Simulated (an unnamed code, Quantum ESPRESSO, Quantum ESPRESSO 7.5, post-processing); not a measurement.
**Gate doping of Nb2COS MXene, 1 layer**

Wanted: induced charge and band edges of Nb2COS MXene, 1 layer beside a charged plate.

Program: Quantum ESPRESSO 7.5. Level of theory: plane-wave DFT, PBE, GBRV ultrasoft pseudopotentials (geometry by the unnamed code with PAW datasets; geometry under PBE). Results are calculated unless marked as measured.

Report form: the programs' logs are mostly left out.

## 1. The starting structure

The cell holds 5 atoms: 1 S, 2 Nb, 1 C and 1 O. Its edges and angles: a = 3.151 Å, b = 3.151 Å, c = 27.359 Å, α = 90.0°, β = 90.0°, γ = 120.0°. It derives from Nb2COS. Vacuum lies along c.

## 2. Geometry from the unnamed code

A relaxation in the unnamed code fixes the structure of this slab for the runs on it.

input.yaml

```yaml
crystal:
  lattice:
    - [3.150576, 0.0, 0.0]
    - [-1.575288, 2.7284788526, 0.0]
    - [0.0, 0.0, 27.3586952587]
  atoms:
    - { symbol: S, position: [0.3333333333, 0.6666666667, 0.4020659573] }
    - { symbol: Nb, position: [0.6666666667, 0.3333333333, 0.4661297787] }
    - { symbol: C, position: [0.0, 0.0, 0.5115681061] }
    - { symbol: Nb, position: [0.3333333333, 0.6666666667, 0.5570064335] }
    - { symbol: O, position: [0.6666666667, 0.3333333333, 0.5979340427] }
kpoints:
  mp_grid: { grid: [12, 12, 1] }
hamiltonian:
  xc: pbe
scf:
  occupations: { method: fermi_dirac, width: 0.05 }
  convergence: { dr2_threshold: 1.0e-08 }
efield:
  axis: 3
  dipole_correction: true
  ramp_position: 0.97
  ramp_width: 0.04
relax:
  f_tol: 0.01
  cell: { fix: [c, alpha, beta] }
output:
  write_potential: true
  write_density: true
  volumetric_format: npy
```

On the command line:

```console
> dft run input.yaml --threads 4 --pin off --max-ram 8192MiB --backend cpu --events-out ev --progress --plain --runs-dir out
```

It took 18 s on 4 threads of Arm Neoverse V2, shared host; peak memory 0.58 GiB; 65 s of CPU time.

The steps of the relaxation:

| step | energy less that of the first step (eV) | largest force component (eV/Å) | pressure (GPa) | volume (Å³) |
| --- | --- | --- | --- | --- |
| 1 | 0.0000 | 0.8550 | 0.02 | 235.18 |
| 2 | 0.0084 | 0.6471 | 0.32 | 249.56 |
| 3 | -0.0747 | 0.3636 | -0.82 | 244.70 |
| 4 | -0.0868 | 0.0927 | 0.18 | 242.16 |
| 5 | -0.0874 | 0.0155 | -0.01 | 242.31 |
| 6 | -0.0874 | 0.0090 | -0.01 | 242.30 |
| 7* | -0.0914 | 0.0088 | 0.02 | 242.30 |

Relaxation steps marked * repeat the geometry before them on a plane-wave basis chosen anew for their cell, so energy and pressure can jump there. Relaxation step 2 was tried and not accepted.

| cell as run | before | after | change |
| --- | --- | --- | --- |
| a (Å) | 3.151 | 3.198 | +1.5 % |
| b (Å) | 3.151 | 3.198 | +1.5 % |

The atoms that moved most (Å, along periodic axes as changes of fractional coordinates times the final cell, across vacuum about the mean position):

| atom | dx | dy | dz | length |
| --- | --- | --- | --- | --- |
| S1 | 0.000 | 0.000 | 0.096 | 0.096 |
| O5 | 0.000 | 0.000 | -0.091 | 0.091 |
| Nb4 | 0.000 | 0.000 | -0.011 | 0.011 |
| Nb2 | 0.000 | 0.000 | 0.008 | 0.008 |

Final coordinates:

```xyz
5
Lattice="3.1979 0.0000 0.0000 -1.5989 2.7695 0.0000 0.0000 0.0000 27.3587" Properties=species:S:1:pos:R:3
S     0.0000    1.8463   11.0964
Nb    1.5989    0.9232   12.7607
C     0.0000    0.0000   13.9938
Nb    0.0000    1.8463   15.2275
O     1.5989    0.9232   16.2677
```

Numbers from this step:

```
free energy                     : -10828.8178 eV
energy at zero smearing         : -10828.8090 eV
smearing term TS                : 0.01758 eV
Fermi energy                    : -0.1564 eV
symmetry operations             : 6
work function of the upper face : 5.580 eV
work function of the lower face : 5.488 eV
dipole along the normal         : -0.004505 e·Å
```

## 3. Ground state: neutral sheet, no gate

The neutral sheet is the reference for densities and bands.

Level of this step: plane-wave DFT, PBE, GBRV ultrasoft pseudopotentials (Quantum ESPRESSO 7.5).

g0.in

```
&control
  prefix = 'g0'
  outdir = './out'
  pseudo_dir = './pseudo'
  calculation = 'scf'
  tprnfor = .true.
  tefield = .true.
  dipfield = .true.
/
&system
  ibrav = 0
  nat = 5
  ntyp = 4
  ecutwfc = 40
  ecutrho = 200
  occupations = 'smearing'
  smearing = 'fd'
  degauss = 0.004
  edir = 3
  emaxpos = 0.199998
  eopreg = 0.01
  eamp = 0.0
  nbnd = 27
/
&electrons
  conv_thr = 1e-07
  mixing_beta = 0.4
  electron_maxstep = 120
  mixing_mode = 'local-TF'
/
ATOMIC_SPECIES
  S   32.0600  s_pbe_v1.4.uspp.F.UPF
  Nb  92.9064  nb_pbe_v1.uspp.F.UPF
  C   12.0110  c_pbe_v1.2.uspp.F.UPF
  O   15.9990  o_pbe_v1.2.uspp.F.UPF
CELL_PARAMETERS angstrom
  3.19789447489774 -0.00000000000000 0.00000000000000
  -1.59894723744887 2.76945785388334 -0.00000000000000
  0.00000000000000 -0.00000000000000 27.35869525870000
ATOMIC_POSITIONS crystal
  S   0.333333333333 0.666666666667 0.405591227373
  Nb  0.666666666667 0.333333333333 0.466423228398
  C   0.000000000000 -0.000000000000 0.511495276994
  Nb  0.333333333333 0.666666666667 0.556587719802
  O   0.666666666667 0.333333333333 0.594606865733
K_POINTS automatic
  12 12 1 0 0 0
```

On the command line:

```console
> OMP_NUM_THREADS=1 mpirun -n 4 pw.x -nk 4 -in g0.in > g0.out
```

Read from the output:

```
free energy                          : -4137.0959 eV
energy at zero smearing              : -4137.0860 eV
Fermi energy                         : -0.1533 eV
dipole along the normal              : -0.004893 e·Å
valence top, on the run's zero       : 0.3533 eV
conduction bottom, on the run's zero : -0.6085 eV
```

By band count these two levels touch or overlap: there is no gap, and they are no band edges.

The run needed 25 iterations to bring the estimated error under 1e-07 Ry.

## 4. Valence density

The density shows how far the electrons spill into the vacuum.

g0.rho.in

```
&inputpp
  prefix = 'g0'
  outdir = './out'
  filplot = 'g0.rho.dat'
  plot_num = 0
/
```

On the command line:

```console
> OMP_NUM_THREADS=1 mpirun -n 4 pp.x -in g0.rho.in > g0.rho.out
```

This step gave:

```
electrons by integration : 42.00 e
```

Mean over planes. Table of valence density, planar mean by z:

| z (Å) | valence density, planar mean (e/Å³) |
| --- | --- |
| 7 | 7.9e-6 |
| 8 | 1.6e-4 |
| 9 | 0.00353 |
| 10 | 0.0872 |
| 11 | 0.427 |
| 12 | 0.486 |
| 13 | 1.05 |
| 14 | 0.550 |
| 15 | 1.05 |
| 16 | 0.863 |
| 17 | 0.139 |
| 18 | 0.00339 |
| 19 | 1.1e-4 |
| 20 | 4.5e-6 |

Valence density in the ca plane at fractional y = 0.333, with atoms of Nb and O within 0.2 Å of it. It is the smooth field of the valence electrons, not physical close to the nuclei.

Ten steps, logarithmic in the rise over the least value, from '0' (0.0 e/Å³) to '9' (6.8 e/Å³), each cell a mean:
```
00000000000000000123334677543333456431000000
00000000000000000012235888753223689742000000
00000000000000000011236888853223699852000000
00000000000000000012235888743223578741000000
00000000000000000123334566543333455421000000
00000000000000000134443333444445432210000000
00000000000000001234443333344455432100000000
00000000000000000134443333444444433210000000
```
Columns run along c (16.0 Å, from fractional 0.14 to 0.73 of the cell), rows up along a (3.2 Å). Atoms in or near the plane, at fractional coordinates: Nb at (0.47, 0.67), O at (0.59, 0.67).

## 5. Electrostatic potential

The neutral sheet's potential is written as the reference.

g0.pot.in

```
&inputpp
  prefix = 'g0'
  outdir = './out'
  filplot = 'g0.pot.dat'
  plot_num = 11
/
```

On the command line:

```console
> OMP_NUM_THREADS=1 mpirun -n 4 pp.x -in g0.pot.in > g0.pot.out
```

## 6. Bands along a path: neutral sheet, no gate

The density is frozen and the levels are solved along a path.

g0.bands.in, as its differences from the input of step 3:

```diff
@@ -1,7 +1,6 @@
 &control
-  prefix = 'g0'
+  prefix = 'g0.bands'
   outdir = './out'
   pseudo_dir = './pseudo'
-  calculation = 'scf'
-  tprnfor = .true.
+  calculation = 'bands'
   tefield = .true.
@@ -45,3 +44,7 @@
   O   0.666666666667 0.333333333333 0.594606865733
-K_POINTS automatic
-  12 12 1 0 0 0
+K_POINTS crystal_b
+4
+  0.0000000000 0.0000000000 0.0000000000 14
+  0.5000000000 0.0000000000 0.0000000000 14
+  0.3333333333 0.3333333333 0.0000000000 14
+  0.0000000000 0.0000000000 0.0000000000 1
```

On the command line:

```console
> cp -r out/g0.save out/g0.bands.save
> cp out/g0.xml out/g0.bands.xml
> OMP_NUM_THREADS=1 mpirun -n 4 pw.x -nk 4 -in g0.bands.in > g0.bands.out
```

Read from the output:

```
valence top, on the run's zero       : 0.3497 eV
conduction bottom, on the run's zero : -0.6118 eV
```

Band numbers count within the set of bands kept for display. The electronic bands at the labelled points (eV, zero at the Fermi level; # counts the bands kept):

| point | #7 | #8 | #9 | #10 | #11 | #12 | #13 | #14 |
| --- | --- | --- | --- | --- | --- | --- | --- | --- |
| Γ | -2.24 | -0.76 | -0.76 | -0.46 | -0.46 | -0.13 | 1.25 | 1.25 |
| halfway | -3.48 | -2.20 | -1.68 | -1.35 | 0.69 | 1.17 | 1.49 | 2.37 |
| M | -3.65 | -2.40 | -1.74 | -1.54 | 1.15 | 1.86 | 2.30 | 2.71 |
| halfway | -3.74 | -3.19 | -2.61 | -0.53 | 1.33 | 1.42 | 2.38 | 2.72 |
| K | -3.99 | -3.50 | -3.32 | 0.50 | 0.69 | 1.36 | 2.04 | 2.50 |
| halfway | -3.31 | -2.79 | -2.09 | -0.44 | -0.08 | 1.67 | 2.06 | 2.21 |
| Γ | -2.24 | -0.76 | -0.76 | -0.46 | -0.46 | -0.13 | 1.25 | 1.25 |

By band count these two levels touch or overlap: there is no gap, and they are no band edges.

## 7. Self-consistent run: charge -0.0344 e against a gate

gate = .true. adds a charged plate at zgate that balances tot_charge; a barrier (block_1 to block_2, block_height) keeps the electrons off it, and dipfield leaves the far side free of field. Negative tot_charge adds electrons. The total energies that the log prints beside a gate are not used here.

g1.in, as its differences from the input of step 3:

```diff
@@ -1,3 +1,3 @@
 &control
-  prefix = 'g0'
+  prefix = 'g1'
   outdir = './out'
@@ -8,2 +8,3 @@
   dipfield = .true.
+  gate = .true.
 /
@@ -22,2 +23,8 @@
   eamp = 0.0
+  zgate = 0.211998
+  block = .true.
+  block_1 = 0.138896
+  block_2 = 0.285101
+  block_height = 2.0
+  tot_charge = -0.0344
   nbnd = 27
@@ -29,2 +36,3 @@
   mixing_mode = 'local-TF'
+  startingpot = 'file'
 /
```

On the command line:

```console
> cp -r out/g0.save out/g1.save
> OMP_NUM_THREADS=1 mpirun -n 4 pw.x -nk 4 -in g1.in > g1.out
```

Read from the output:

- Fermi energy: 0.1118 eV

The run needed 22 iterations to bring the estimated error under 1e-07 Ry.

## 8. Density by pp.x

g1.rho.in

```
&inputpp
  prefix = 'g1'
  outdir = './out'
  filplot = 'g1.rho.dat'
  plot_num = 0
/
```

On the command line:

```console
> OMP_NUM_THREADS=1 mpirun -n 4 pp.x -in g1.rho.in > g1.rho.out
```

This step gave:

| Property | Result |
| --- | --- |
| electrons by integration | 42.03 e |

The density integrates to 42.034 electrons, as the 42.03 of the input ask.

## 9. Potential by pp.x

The potential should show the barrier, the kink at the plate, the step of the dipole correction and a flat far side.

g1.pot.in

```
&inputpp
  prefix = 'g1'
  outdir = './out'
  filplot = 'g1.pot.dat'
  plot_num = 11
/
```

On the command line:

```console
> OMP_NUM_THREADS=1 mpirun -n 4 pp.x -in g1.pot.in > g1.pot.out
```

Electrostatic potential energy of an electron, with the sawtooth; zero at the Fermi level. The potential energy, planar mean by z:

| z (Å) | potential energy, planar mean (eV) |
| --- | --- |
| 0 | 5.60 |
| 1 | 5.60 |
| 2 | 5.60 |
| 3 | 5.60 |
| 4 | 25.2 |
| 5 | 32.8 |
| 6 | 29.8 |
| 7 | 30.5 |
| 8 | 3.98 |
| 9 | 4.61 |
| 10 | 3.68 |
| 11 | -12.6 |
| 12 | -6.79 |
| 13 | -24.2 |
| 14 | -10.0 |
| 15 | -24.8 |
| 16 | -11.1 |
| 17 | 3.80 |
| 18 | 5.55 |
| 19 | 5.60 |
| 20 | 5.60 |
| 21 | 5.60 |
| 22 | 5.60 |
| 23 | 5.60 |
| 24 | 5.60 |
| 25 | 5.60 |
| 26 | 5.60 |
| 27 | 5.60 |

## 10. Induced charge

The planar mean oscillates, so the rows of the table below give means over windows of 1 Å about each position, cut where the curve ends. Its maxima inside the range that stand out by 2 % of the span (Å: e/Å³): 10.1: 0.00268, 12.8: 3.8e-4, 13.9: 1.4e-4, 15.2: 2.3e-4. Its minima: 12.2: -4.9e-4, 13.2: -7.3e-7, 14.5: -9.4e-5, 15.7: -1.4e-4.

Table of planar mean by z; means over each step:

z (Å), planar mean (e/Å³) and a bar from the least value:
```
        5    0.00000 ##
        6    0.00000 ##
        7   -0.00001 ##
        8    0.00003 ###
        9    0.00062 ##########
       10    0.00224 ##############################
       11    0.00098 ##############
       12   -0.00018 
       13    0.00013 ####
       14    0.00005 ###
       15    0.00009 ###
       16   -0.00006 #
       17    0.00000 ##
       18    0.00000 ##
       19    0.00000 ##
```

Running integral, electrons below z against z:

| z (Å) | running integral, electrons below z (e/Å²) |
| --- | --- |
| 6 | -2.1e-7 |
| 7 | -3.2e-6 |
| 8 | -1.5e-5 |
| 9 | 2.1e-4 |
| 10 | 0.00179 |
| 11 | 0.00355 |
| 12 | 0.00386 |
| 13 | 0.00381 |
| 14 | 0.00387 |
| 15 | 0.00388 |
| 16 | 0.00389 |
| 17 | 0.00388 |
| 18 | 0.00388 |
| 19 | 0.00388 |
| 20 | 0.00388 |
| 21 | 0.00388 |
| 22 | 0.00388 |
| 23 | 0.00388 |
| 24 | 0.00388 |
| 25 | 0.00388 |
| 26 | 0.00388 |
| 27 | 0.00388 |

## 11. Self-consistent run: charge 0.0344 e against a gate

g2.in, as its differences from the input of step 7:

```diff
@@ -1,3 +1,3 @@
 &control
-  prefix = 'g1'
+  prefix = 'g2'
   outdir = './out'
@@ -28,3 +28,3 @@
   block_height = 2.0
-  tot_charge = -0.0344
+  tot_charge = 0.0344
   nbnd = 27
```

On the command line:

```console
> cp -r out/g1.save out/g2.save
> OMP_NUM_THREADS=1 mpirun -n 4 pw.x -nk 4 -in g2.in > g2.out
```

Read from the output:

| Item | Value |
| --- | --- |
| Fermi energy | -0.4226 eV |

## 12. Density by pp.x

g2.rho.in

```
&inputpp
  prefix = 'g2'
  outdir = './out'
  filplot = 'g2.rho.dat'
  plot_num = 0
/
```

On the command line:

```console
> OMP_NUM_THREADS=1 mpirun -n 4 pp.x -in g2.rho.in > g2.rho.out
```

Numbers from this step:

```
electrons by integration : 41.97 e
```

## 13. Electrostatic potential

The vacuum level is read from the electrostatic potential (plot_num = 11), averaged over planes.

g2.pot.in

```
&inputpp
  prefix = 'g2'
  outdir = './out'
  filplot = 'g2.pot.dat'
  plot_num = 11
/
```

On the command line:

```console
> OMP_NUM_THREADS=1 mpirun -n 4 pp.x -in g2.pot.in > g2.pot.out
```

## 14. Band structure: charge 0.0344 e against a gate

g2.bands.in, as its differences from the input of step 6:

```diff
@@ -1,3 +1,3 @@
 &control
-  prefix = 'g0.bands'
+  prefix = 'g2.bands'
   outdir = './out'
@@ -7,2 +7,3 @@
   dipfield = .true.
+  gate = .true.
 /
@@ -21,2 +22,8 @@
   eamp = 0.0
+  zgate = 0.211998
+  block = .true.
+  block_1 = 0.138896
+  block_2 = 0.285101
+  block_height = 2.0
+  tot_charge = 0.0344
   nbnd = 27
```

On the command line:

```console
> cp -r out/g2.save out/g2.bands.save
> cp out/g2.xml out/g2.bands.xml
> OMP_NUM_THREADS=1 mpirun -n 4 pw.x -nk 4 -in g2.bands.in > g2.bands.out
```

This step gave:

| Property | Result |
| --- | --- |
| valence top, on the run's zero | 0.1015 eV |
| conduction bottom, on the run's zero | -0.8454 eV |

Band numbers count within the set of bands kept for display. Electronic bands along the path, in eV, zero at the Fermi level; # counts the bands kept:

| point | #7 | #8 | #9 | #10 | #11 | #12 | #13 | #14 |
| --- | --- | --- | --- | --- | --- | --- | --- | --- |
| Γ | -2.15 | -0.75 | -0.75 | -0.42 | -0.42 | -0.10 | 1.27 | 1.27 |
| halfway | -3.46 | -2.14 | -1.63 | -1.32 | 0.70 | 1.21 | 1.50 | 2.39 |
| M | -3.63 | -2.32 | -1.73 | -1.50 | 1.16 | 1.86 | 2.30 | 2.73 |
| halfway | -3.69 | -3.16 | -2.54 | -0.51 | 1.34 | 1.44 | 2.39 | 2.74 |
| K | -3.99 | -3.45 | -3.23 | 0.52 | 0.70 | 1.37 | 2.07 | 2.54 |
| halfway | -3.29 | -2.75 | -2.03 | -0.41 | -0.05 | 1.68 | 2.07 | 2.24 |
| Γ | -2.15 | -0.75 | -0.75 | -0.42 | -0.42 | -0.10 | 1.27 | 1.27 |

By band count these two levels touch or overlap: there is no gap, and they are no band edges.

## 15. Induced charge

The planar mean oscillates, so the rows of the table below give means over windows of 1 Å about each position, cut where the curve ends. Its maxima inside the range that stand out by 2 % of the span (Å: e/Å³): 12.2: 5.0e-4, 13.2: 1.9e-5, 14.5: 1.0e-4, 15.7: 1.4e-4. Its minima: 10.1: -0.00264, 12.8: -3.4e-4, 13.9: -1.3e-4, 15.2: -2.3e-4.

The planar mean by z; means over each step:

| z (Å) | planar mean (e/Å³) |
| --- | --- |
| 5 | -4.3e-8 |
| 6 | -6.6e-7 |
| 7 | -1.0e-5 |
| 8 | -8.7e-5 |
| 9 | -6.0e-4 |
| 10 | -0.00219 |
| 11 | -9.9e-4 |
| 12 | 1.8e-4 |
| 13 | -1.0e-4 |
| 14 | -3.4e-5 |
| 15 | -8.2e-5 |
| 16 | 4.9e-5 |
| 17 | -1.5e-5 |
| 18 | -3.7e-6 |
| 19 | -2.4e-7 |

The running integral, electrons below z by z:

z (Å), running integral, electrons below z (e/Å²) and a bar from the least value:
```
        6    0.00000 ##############################
        7    0.00000 ##############################
        8   -0.00004 ##############################
        9   -0.00029 ############################
       10   -0.00180 ################
       11   -0.00356 ##
       12   -0.00388 
       13   -0.00380 #
       14   -0.00384 
       15   -0.00385 
       16   -0.00386 
       17   -0.00387 
       18   -0.00388 
       19   -0.00388 
       20   -0.00388 
       21   -0.00388 
       22   -0.00388 
       23   -0.00388 
       24   -0.00388 
       25   -0.00388 
       26   -0.00388 
       27   -0.00388
```

## 16. SCF with pw.x: charge -0.086 e against a gate

g3.in, as its differences from the input of step 11:

```diff
@@ -1,3 +1,3 @@
 &control
-  prefix = 'g2'
+  prefix = 'g3'
   outdir = './out'
@@ -28,3 +28,3 @@
   block_height = 2.0
-  tot_charge = 0.0344
+  tot_charge = -0.086
   nbnd = 27
```

On the command line:

```console
> cp -r out/g2.save out/g3.save
> OMP_NUM_THREADS=1 mpirun -n 4 pw.x -nk 4 -in g3.in > g3.out
```

Read from the output:

```
Fermi energy : 0.488 eV
```

## 17. Density by pp.x

g3.rho.in

```
&inputpp
  prefix = 'g3'
  outdir = './out'
  filplot = 'g3.rho.dat'
  plot_num = 0
/
```

On the command line:

```console
> OMP_NUM_THREADS=1 mpirun -n 4 pp.x -in g3.rho.in > g3.rho.out
```

This step gave:

| Property | Result |
| --- | --- |
| electrons by integration | 42.09 e |

## 18. Electrostatic potential

g3.pot.in

```
&inputpp
  prefix = 'g3'
  outdir = './out'
  filplot = 'g3.pot.dat'
  plot_num = 11
/
```

On the command line:

```console
> OMP_NUM_THREADS=1 mpirun -n 4 pp.x -in g3.pot.in > g3.pot.out
```

Each curve counts from the Fermi level of its own run.

The runs together. The potential energy by z:

| z (Å) | 3.9×10¹³ electrons per cm² (eV) | 3.9×10¹³ holes per cm² (eV) | 9.7×10¹³ electrons per cm² (eV) |
| --- | --- | --- | --- |
| 0 | 5.60 | 5.58 | 5.62 |
| 1 | 5.60 | 5.58 | 5.62 |
| 2 | 5.60 | 5.58 | 5.62 |
| 3 | 5.60 | 5.58 | 5.62 |
| 4 | 25.2 | 25.2 | 25.2 |
| 5 | 32.8 | 32.8 | 32.8 |
| 6 | 29.8 | 35.6 | 25.5 |
| 7 | 30.5 | 34.9 | 27.3 |
| 8 | 3.98 | 6.99 | 1.84 |
| 9 | 4.61 | 6.24 | 3.49 |
| 10 | 3.68 | 4.18 | 3.35 |
| 11 | -12.6 | -12.5 | -12.7 |
| 12 | -6.79 | -6.72 | -6.85 |
| 13 | -24.2 | -24.1 | -24.2 |
| 14 | -10.0 | -10.0 | -9.99 |
| 15 | -24.8 | -24.8 | -24.8 |
| 16 | -11.1 | -11.1 | -11.1 |
| 17 | 3.80 | 3.78 | 3.82 |
| 18 | 5.55 | 5.53 | 5.57 |
| 19 | 5.60 | 5.58 | 5.62 |
| 20 | 5.60 | 5.58 | 5.62 |
| 21 | 5.60 | 5.58 | 5.62 |
| 22 | 5.60 | 5.58 | 5.62 |
| 23 | 5.60 | 5.58 | 5.62 |
| 24 | 5.60 | 5.58 | 5.62 |
| 25 | 5.60 | 5.58 | 5.62 |
| 26 | 5.60 | 5.58 | 5.62 |
| 27 | 5.60 | 5.58 | 5.62 |

(Continued in part 2 of 2.)

[Logs are printed without paths, hosts, clocks, repeated set-up lines and the standing remarks that a program may print on its own settings, such as how far it seeks lower states.]

[Hosts, paths, dates, database ids (printed as entryN), source tags and the programs' standing remarks are cut or masked in the printed files.]

[Maps of the electrostatic potential energy from the unnamed code leave out the sawtooth potential of an applied field or a dipole correction, so their vacuum need not be flat; planar profiles and work functions include it.]
